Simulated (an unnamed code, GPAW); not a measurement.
# Cutoff, mesh and smearing for CN/Ni(111), part 2 of 3

Aim: the settings at which the work function of CN/Ni(111) stops moving.

GPAW 26.7.0 and the unnamed code; unnamed-code plane waves; slab in vacuum with a dipole correction, relaxation; PAW set soft_1 (the session's first sound run).

So far, upper work function (eV): step 2 (relaxing the atoms) 8.71.

## Step 3: The slab's potential

The work function is the vacuum plateau of the electrostatic potential less the Fermi level; a dipole layer lets the two faces have plateaus of their own.

This step: GPAW, PAW setups; slab in vacuum (GPAW 26.7.0).

run.py

```python
import json
import numpy as np
from ase import Atoms
from gpaw import GPAW, PW

slab = Atoms(
    ['Ni', 'Ni', 'Ni', 'Ni', 'C', 'N'],
    positions=[
        [0.00000, 0.00000, 8.00000],
        [1.24451, 0.71852, 10.03227],
        [2.48902, 1.43703, 12.06455],
        [-0.00000, 0.00000, 14.12507],
        [-0.00000, 0.00000, 15.92020],
        [0.00000, 0.00000, 17.11244]],
    cell=[[2.48902, 0.0, 0.0], [1.24451, 2.15555, 0.0], [0.0, 0.0, 25.27682]],
    pbc=[True, True, False],
    magmoms=[0.7, 0.7, 0.7, 0.7, 0.0, 0.0])

slab.calc = GPAW(mode=PW(500), xc='PBE', kpts={'size': (14, 14, 1), 'gamma': True},
                 occupations={'name': 'fermi-dirac', 'width': 0.1}, nbands='160%',
                 convergence={'density': 1e-05}, maxiter=200,
                 poissonsolver={'dipolelayer': 'xy'},
                 symmetry={'tolerance': 1e-3}, txt='slab.txt')
result = {}
energy = slab.get_potential_energy()
fermi = slab.calc.get_fermi_level()
v = slab.calc.get_electrostatic_potential().mean((0, 1)) - fermi
n = slab.calc.get_pseudo_density().mean((0, 1))
L = slab.cell[2, 2]
z = np.arange(len(v)) * L / len(v)
low, high = slab.positions[:, 2].min(), slab.positions[:, 2].max()
below, above = np.interp([low - 5.8, high + 5.8], z, v)
slopes = [np.interp(x, z, np.gradient(v, z)) for x in (low - 5.8, high + 5.8)]
eps = np.array([[slab.calc.get_eigenvalues(k, s) for k in range(len(slab.calc.get_ibz_k_points()))]
                for s in range(slab.calc.get_number_of_spins())]) - fermi
top, bottom = eps[eps < 0].max(), eps[eps > 0].min()
dipole = slab.get_dipole_moment()[2]
print(f'energy {energy:.4f} eV, Fermi level {fermi:.4f} eV, dipole {dipole:.5f} e A')
print(f'potential 5.8 A off the faces, from the Fermi level: lower {below:.4f} eV, upper {above:.4f} eV')
print(f'slope of the potential there: lower {slopes[0]:.5f}, upper {slopes[1]:.5f} eV/A')
print(f'nearest levels on the mesh: {top:.4f} and {bottom:.4f} eV')
print('magnetic moment', round(slab.get_magnetic_moment(), 3))
result.update(energy=energy, fermi=fermi, dipole=dipole, below=below, above=above, slopes=slopes, edges=[top, bottom],
              z=z.tolist(), v=v.tolist(), n=n.tolist(), positions=slab.positions.tolist(),
              forces=slab.get_forces(apply_constraint=False).tolist(), moments=slab.get_magnetic_moments().tolist())
json.dump(result, open('result.json', 'w'))
```

The run is started by

```
$ OMP_NUM_THREADS=1 OPENBLAS_NUM_THREADS=1 python run.py
```

Output:

```text
energy -41.6789 eV, Fermi level -0.5127 eV, dipole -0.10455 e A
potential 5.8 A off the faces, from the Fermi level: lower 5.1193 eV, upper 8.6510 eV
slope of the potential there: lower -0.00046, upper 0.00013 eV/A
nearest levels on the mesh: -0.0084 and 0.0011 eV
magnetic moment 1.857
```

Numbers from this step:

- dipole along the normal: -0.1045 e·Å
- levels nearest the Fermi level on the mesh: -0.008380, 0.001063 eV from the Fermi level
- upper work function: 8.651 eV
- lower work function: 5.119 eV
- site moments: 0.7291, 0.7097, 0.4653, 0.07708, -0.002769, -7.82e-4 μB
- sum of the site moments: 1.978 μB

The electrostatic potential energy of an electron (without an applied field's), less the Fermi level, planar mean oscillates, so the rows of the table below give means over windows of 1 Å about each position, cut where the curve ends. Its maxima inside the range that stand out by 2 % of the span (Å: eV): 9.0: -0.311, 11.0: -0.328, 13.1: -0.237, 15.2: 0.274, 16.6: -1.70, 24.3: 8.65. Its minima: 8.0: -18.7, 10.0: -18.9, 12.1: -18.8, 14.1: -18.9, 15.9: -15.9, 17.1: -15.4.

Electrostatic potential energy of an electron (without an applied field's), less the Fermi level, planar mean against z; means over each step:

```tsv
z (Å)	electrostatic potential energy of an electron (without an applied field's), less the Fermi level, planar mean (eV)
0	5.79
1	5.12
2	5.12
3	5.12
4	5.12
5	5.09
6	4.78
7	0.528
8	-14.3
9	-2.65
10	-14.4
11	-2.73
12	-14.2
13	-2.70
14	-14.0
15	-2.88
16	-9.37
17	-8.00
18	6.11
19	8.59
20	8.65
21	8.65
22	8.65
23	8.65
24	8.65
25	8.37
```

The pseudo valence density, planar mean by z:

z (Å), pseudo valence density, planar mean (e/Å³) and a bar:
```
      4.5       0.00 
      5.0       0.00 
      5.5       0.00 
      6.0       0.01 
      6.5       0.04 
      7.0       0.14 #
      7.5       0.92 ########
      8.0       3.67 ##############################
      8.5       1.01 ########
      9.0       0.30 ##
      9.5       0.86 #######
     10.0       3.61 ##############################
     10.5       1.09 #########
     11.0       0.30 ##
     11.5       0.78 ######
     12.0       3.67 ##############################
     12.5       1.30 ###########
     13.0       0.30 ##
     13.5       0.57 #####
     14.0       3.40 ############################
     14.5       1.67 ##############
     15.0       0.35 ###
     15.5       0.48 ####
     16.0       0.56 #####
     16.5       0.67 #####
     17.0       0.81 #######
     17.5       0.60 #####
     18.0       0.12 #
     18.5       0.02 
     19.0       0.00 
     19.5       0.00
```

Force by atom:

```tsv
atom	x (eV/Å)	y (eV/Å)	z (eV/Å)	size
Ni1	0.000	0.000	0.074	0.074
Ni2	0.000	0.000	-0.126	0.126
Ni3	0.000	0.000	0.001	0.001
Ni4	0.000	0.000	-0.085	0.085
C5	0.000	0.000	-0.137	0.137
N6	0.000	0.000	0.210	0.210
```

The potential is flat to 4.6e-4 eV/Å where it is read, so the vacuum is wide enough. The geometry is the other program's minimum; here the largest force on a free atom is 0.21 eV/Å.

## Step 4: Cutoff 200

The cutoff limits how sharply the smooth valence waves can vary, which tells mostly near the atoms.

Changes to run.py since step 3:

```diff
@@ -18,3 +18,3 @@
 
-slab.calc = GPAW(mode=PW(500), xc='PBE', kpts={'size': (14, 14, 1), 'gamma': True},
+slab.calc = GPAW(mode=PW(200), xc='PBE', kpts={'size': (14, 14, 1), 'gamma': True},
                  occupations={'name': 'fermi-dirac', 'width': 0.1}, nbands='160%',
```

Output:

```text
energy -23.3347 eV, Fermi level 0.2883 eV, dipole -0.04854 e A
potential 5.8 A off the faces, from the Fermi level: lower 5.2372 eV, upper 6.5791 eV
slope of the potential there: lower -0.02366, upper -0.00235 eV/A
nearest levels on the mesh: -0.0009 and 0.0081 eV
magnetic moment 1.817
```

The run finished. A setting was moved off its sound value on purpose, so it serves as a test and not as the result.

The fault put into the input: a cutoff under that of the base run: the energy of the cell lies 18 eV from the base value, and the vacuum potential tilts (ecut = 200).

Side by side:

```tsv
quantity	this run	sound run	difference
dipole along the normal (e·Å)	-0.048541	-0.10455	0.0560
sum of the site moments (μB)	1.9278	1.9777	-0.0499
```

One result that differs is the dipole along the normal, -0.0485 e·Å against -0.105 e·Å.

## Step 5: Cutoff 300

The cutoff limits how sharply the smooth valence waves can vary, which tells mostly near the atoms.

Changes to run.py since step 4:

```diff
@@ -18,3 +18,3 @@
 
-slab.calc = GPAW(mode=PW(200), xc='PBE', kpts={'size': (14, 14, 1), 'gamma': True},
+slab.calc = GPAW(mode=PW(300), xc='PBE', kpts={'size': (14, 14, 1), 'gamma': True},
                  occupations={'name': 'fermi-dirac', 'width': 0.1}, nbands='160%',
```

Output:

```text
energy -35.8272 eV, Fermi level -0.2576 eV, dipole -0.08578 e A
potential 5.8 A off the faces, from the Fermi level: lower 5.1565 eV, upper 7.9951 eV
slope of the potential there: lower -0.00478, upper 0.00043 eV/A
nearest levels on the mesh: -0.0052 and 0.0016 eV
magnetic moment 1.861
```

The run finished. A setting was moved off its sound value on purpose, so it serves as a test and not as the result.

The fault put into the input: a cutoff under that of the base run: the energy of the cell lies 5.9 eV from the base value (ecut = 300).

The two runs compared:

```tsv
quantity	this run	sound run	difference
dipole along the normal (e·Å)	-0.085784	-0.10455	0.0188
upper work function (eV)	7.9951	8.6510	-0.656
lower work function (eV)	5.1565	5.1193	0.0372
sum of the site moments (μB)	1.9805	1.9777	0.00283
```

One result that differs is the dipole along the normal, -0.0858 e·Å against -0.105 e·Å.

## Step 6: Cutoff 700: ecut = 700

The cutoff limits how sharply the smooth valence waves can vary, which tells mostly near the atoms.

Changes to run.py since step 5:

```diff
@@ -18,3 +18,3 @@
 
-slab.calc = GPAW(mode=PW(300), xc='PBE', kpts={'size': (14, 14, 1), 'gamma': True},
+slab.calc = GPAW(mode=PW(700), xc='PBE', kpts={'size': (14, 14, 1), 'gamma': True},
                  occupations={'name': 'fermi-dirac', 'width': 0.1}, nbands='160%',
```

Output:

```text
energy -42.2291 eV, Fermi level -0.5373 eV, dipole -0.10651 e A
potential 5.8 A off the faces, from the Fermi level: lower 5.1180 eV, upper 8.7177 eV
slope of the potential there: lower 0.00006, upper 0.00031 eV/A
nearest levels on the mesh: -0.0083 and 0.0011 eV
magnetic moment 1.857
```

Numbers from this step:

- dipole along the normal: -0.1065 e·Å
- levels nearest the Fermi level on the mesh: -0.008328, 0.001068 eV from the Fermi level
- upper work function: 8.718 eV
- lower work function: 5.118 eV
- site moments: 0.7291, 0.7097, 0.4654, 0.07732, -0.002771, -8.12e-4 μB

The electrostatic potential energy of an electron (without an applied field's), less the Fermi level, planar mean oscillates, so the rows of the table below give means over windows of 1 Å about each position, cut where the curve ends. Its maxima inside the range that stand out by 2 % of the span (Å: eV): 9.0: -0.296, 11.1: -0.329, 13.1: -0.243, 15.2: 0.274, 16.5: -1.65, 24.2: 8.72. Its minima: 8.0: -18.8, 10.0: -19.0, 12.1: -18.8, 14.1: -18.9, 15.9: -15.7, 17.1: -15.2.

The electrostatic potential energy of an electron (without an applied field's), less the Fermi level, planar mean by z; means over each step:

z (Å), electrostatic potential energy of an electron (without an applied field's), less the Fermi level, planar mean (eV) and a bar from the least value:
```
        0        5.8 ##########################
        1        5.1 #########################
        2        5.1 #########################
        3        5.1 #########################
        4        5.1 #########################
        5        5.1 #########################
        6        4.8 #########################
        7        0.5 ###################
        8      -14.3 
        9       -2.7 ###############
       10      -14.4 
       11       -2.7 ###############
       12      -14.2 
       13       -2.7 ###############
       14      -14.0 #
       15       -2.9 ###############
       16       -9.4 ######
       17       -7.9 ########
       18        6.2 ###########################
       19        8.7 ##############################
       20        8.7 ##############################
       21        8.7 ##############################
       22        8.7 ##############################
       23        8.7 ##############################
       24        8.7 ##############################
       25        8.4 ##############################
```

Table of pseudo valence density, planar mean by z:

z (Å), pseudo valence density, planar mean (e/Å³) and a bar:
```
      4.5       0.00 
      5.0       0.00 
      5.5       0.00 
      6.0       0.01 
      6.5       0.04 
      7.0       0.14 #
      7.5       0.96 ########
      8.0       3.70 ##############################
      8.5       0.97 ########
      9.0       0.29 ##
      9.5       0.83 #######
     10.0       3.69 ##############################
     10.5       1.14 #########
     11.0       0.30 ##
     11.5       0.73 ######
     12.0       3.72 ##############################
     12.5       1.27 ##########
     13.0       0.30 ##
     13.5       0.58 #####
     14.0       3.38 ###########################
     14.5       1.62 #############
     15.0       0.35 ###
     15.5       0.48 ####
     16.0       0.56 ####
     16.5       0.67 #####
     17.0       0.81 #######
     17.5       0.60 #####
     18.0       0.12 #
     18.5       0.02 
     19.0       0.00 
     19.5       0.00
```

Force by atom:

```tsv
atom	x (eV/Å)	y (eV/Å)	z (eV/Å)	size
Ni1	0.000	0.000	0.075	0.075
Ni2	0.000	0.000	-0.126	0.126
Ni3	0.000	0.000	0.001	0.001
Ni4	0.000	0.000	-0.083	0.083
C5	0.000	0.000	0.069	0.069
N6	0.000	0.000	0.059	0.059
```

The upper face's work function is 8.718 eV, against 8.651 eV in the first plane-wave PBE run at this geometry.

## Step 7: K mesh 5×5

The mesh in the plane samples the bands: a metal's Fermi level needs it dense, and band edges must lie on it.

Changes to run.py since step 6:

```diff
@@ -18,3 +18,3 @@
 
-slab.calc = GPAW(mode=PW(700), xc='PBE', kpts={'size': (14, 14, 1), 'gamma': True},
+slab.calc = GPAW(mode=PW(500), xc='PBE', kpts={'size': (5, 5, 1), 'gamma': True},
                  occupations={'name': 'fermi-dirac', 'width': 0.1}, nbands='160%',
```

Output:

```text
energy -41.5273 eV, Fermi level -0.5134 eV, dipole -0.09985 e A
potential 5.8 A off the faces, from the Fermi level: lower 5.2251 eV, upper 8.5980 eV
slope of the potential there: lower -0.00047, upper 0.00012 eV/A
nearest levels on the mesh: -0.0463 and 0.0037 eV
magnetic moment 2.616
```

The run finished with changed settings (kpts = [5, 5]); it serves as a test.

Side by side:

```tsv
quantity	this run	sound run	difference
dipole along the normal (e·Å)	-0.099847	-0.10455	0.00470
upper work function (eV)	8.5980	8.6510	-0.0530
lower work function (eV)	5.2251	5.1193	0.106
sum of the site moments (μB)	2.7330	1.9777	0.755
```

One result that differs is the sum of the site moments, 2.73 μB against 1.98 μB.

## Step 8: K mesh 8×8

The mesh in the plane samples the bands: a metal's Fermi level needs it dense, and band edges must lie on it.

Changes to run.py since step 7:

```diff
@@ -18,3 +18,3 @@
 
-slab.calc = GPAW(mode=PW(500), xc='PBE', kpts={'size': (5, 5, 1), 'gamma': True},
+slab.calc = GPAW(mode=PW(500), xc='PBE', kpts={'size': (8, 8, 1), 'gamma': True},
                  occupations={'name': 'fermi-dirac', 'width': 0.1}, nbands='160%',
```

Output:

```text
energy -41.6737 eV, Fermi level -0.5354 eV, dipole -0.10386 e A
potential 5.8 A off the faces, from the Fermi level: lower 5.1653 eV, upper 8.6738 eV
slope of the potential there: lower -0.00046, upper 0.00013 eV/A
nearest levels on the mesh: -0.0145 and 0.0055 eV
magnetic moment 2.176
```

The run finished with changed settings (kpts = [8, 8]); it serves as a test.

Side by side:

```tsv
quantity	this run	sound run	difference
dipole along the normal (e·Å)	-0.10386	-0.10455	6.9e-4
upper work function (eV)	8.6738	8.6510	0.0227
lower work function (eV)	5.1653	5.1193	0.0460
sum of the site moments (μB)	2.2819	1.9777	0.304
```

The two runs differ clearly in the sum of the site moments: 2.28 μB against 1.98 μB.

## Step 9: K mesh 21×21: kpts = [21, 21]

The mesh in the plane samples the bands: a metal's Fermi level needs it dense, and band edges must lie on it.

Changes to run.py since step 8:

```diff
@@ -18,3 +18,3 @@
 
-slab.calc = GPAW(mode=PW(500), xc='PBE', kpts={'size': (8, 8, 1), 'gamma': True},
+slab.calc = GPAW(mode=PW(500), xc='PBE', kpts={'size': (21, 21, 1), 'gamma': True},
                  occupations={'name': 'fermi-dirac', 'width': 0.1}, nbands='160%',
```

Output:

```text
energy -41.6765 eV, Fermi level -0.5095 eV, dipole -0.10452 e A
potential 5.8 A off the faces, from the Fermi level: lower 5.1149 eV, upper 8.6457 eV
slope of the potential there: lower -0.00046, upper 0.00013 eV/A
nearest levels on the mesh: -0.0045 and 0.0003 eV
magnetic moment 1.88
```

This step gave:

| Property | Result |
| --- | --- |
| dipole along the normal | -0.1045 e·Å |
| levels nearest the Fermi level on the mesh | -0.004538, 3.49e-4 eV from the Fermi level |
| upper work function | 8.646 eV |
| lower work function | 5.115 eV |
| site moments | 0.7309, 0.7124, 0.4801, 0.08045, -0.002851, -7.30e-4 μB |
| sum of the site moments | 2.000 μB |

The electrostatic potential energy of an electron (without an applied field's), less the Fermi level, planar mean by z:

```tsv
z (Å)	electrostatic potential energy of an electron (without an applied field's), less the Fermi level, planar mean (eV)
0.0	6.88
0.5	5.12
1.0	5.12
1.5	5.11
2.0	5.12
2.5	5.11
3.0	5.11
3.5	5.11
4.0	5.11
4.5	5.11
5.0	5.10
5.5	5.04
6.0	4.86
6.5	4.16
7.0	1.60
7.5	-7.43
8.0	-18.7
8.5	-7.52
9.0	-0.326
9.5	-6.86
10.0	-18.8
10.5	-8.61
11.0	-0.455
11.5	-5.90
12.0	-18.5
12.5	-9.43
13.0	-0.439
13.5	-4.67
14.0	-17.7
14.5	-11.3
15.0	-0.342
15.5	-4.28
16.0	-14.9
16.5	-1.83
17.0	-13.5
17.5	-0.964
18.0	7.17
18.5	8.43
19.0	8.61
19.5	8.64
20.0	8.64
20.5	8.64
21.0	8.64
21.5	8.65
22.0	8.65
22.5	8.65
23.0	8.65
23.5	8.65
24.0	8.65
24.5	8.65
25.0	8.20
```

The upper face's work function is 8.646 eV, against 8.651 eV in the first plane-wave PBE run at this geometry.

[end of part 2 of 3]

[Logs are printed without paths, hosts, clocks, repeated set-up lines and the standing remarks that a program may print on its own settings, such as how far it seeks lower states.]

[Hosts, paths, dates, database ids (printed as entryN), source tags and the programs' standing remarks are cut or masked in the printed files.]
